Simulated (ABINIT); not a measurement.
```json
{"subject": "TlBiSe3 (Pm-3m): zone-centre phonons", "lattice_ang": [[5.4049, 0.0, 0.0], [0.0, 5.4049, 0.0], [0.0, 0.0, 5.4049]], "atoms": [["Tl", 0.0, 0.0, 0.0], ["Bi", 0.5, 0.5, 0.5], ["Se", 0.5, 0.5, 0.0], ["Se", 0.5, 0.0, 0.5], ["Se", 0.0, 0.5, 0.5]], "method": "DFT LDA, scalar-relativistic, plane waves, HGH norm-conserving pseudopotentials", "program": "ABINIT 10.8.3", "settings_of_one_run": "cutoff 20 Ha, 4×4×4 k-mesh, nonlocal form Legendre, Gaussian occupations, smearing width 0.01 Ha, q point (0, 0, 0), tolvrs 1.00e-10", "notes": "The structure was built from a prototype and need not be the compound’s stable phase. The program’s warnings: Pseudopotential file pspxc: 1, not equal TO input ixc: 7 \n. These are harmonic frequencies at zero temperature: anharmonic shifts and linewidths and thermal expansion are left out. Spin-orbit coupling is left out, which can matter for the heavy elements here. The HGH files keep few electrons and have no core correction, which is cheap but rough for Bi and Tl. In a metal the frequencies hang on the k mesh and the smearing, most of all near Kohn anomalies.", "results": {"space_group_after_relaxation": "Pm-3m", "volume_per_atom": "31.6 Å³", "highest_optical_zone_centre_mode_no_lo_to_term": "140.8 cm⁻¹", "lowest_optical_zone_centre_mode": "-85.4 cm⁻¹", "imaginary_optical_modes_at_the_zone_centre_no_q_mesh_in_this_session": "yes"}}
```

Wall times in the study that this comes from, which may hold more runs than are used here (ABINIT, LDA, TlBiSe3, 5 atoms, k-mesh 4×4×4), on shared hosts:

| run | cutoff | hardware | runs | wall time |
| --- | --- | --- | --- | --- |
| single point | 20 Ha | 4 MPI ranks of Arm Neoverse V2 | 2 | 9.8 to 14 s each |
| relax cell and atoms | 21 Ha | 4 MPI ranks of Arm Neoverse V2 | 1 | 40 s |
| relax cell and atoms | 26 Ha | 4 MPI ranks of Arm Neoverse V2 | 1 | 56 s |
| zone-centre linear response | 20 Ha | 4 MPI ranks of Arm Neoverse V2 | 1 | 87 s |
| zone-centre analysis | 20 Ha | 1 thread of Arm Neoverse V2 | 2 | 0.51 s each |

Each time is that of one step. Some steps read the files of earlier runs, which need not all be listed here.

[Host names and launcher messages were left out of these logs when they were recorded.]

[Logs are printed without paths, hosts, clocks, repeated set-up lines and the standing remarks that a program may print on its own settings, such as how far it seeks lower states.]

[Hosts, paths, dates, database ids (printed as entryN), source tags and the programs' standing remarks are cut or masked in the printed files.]
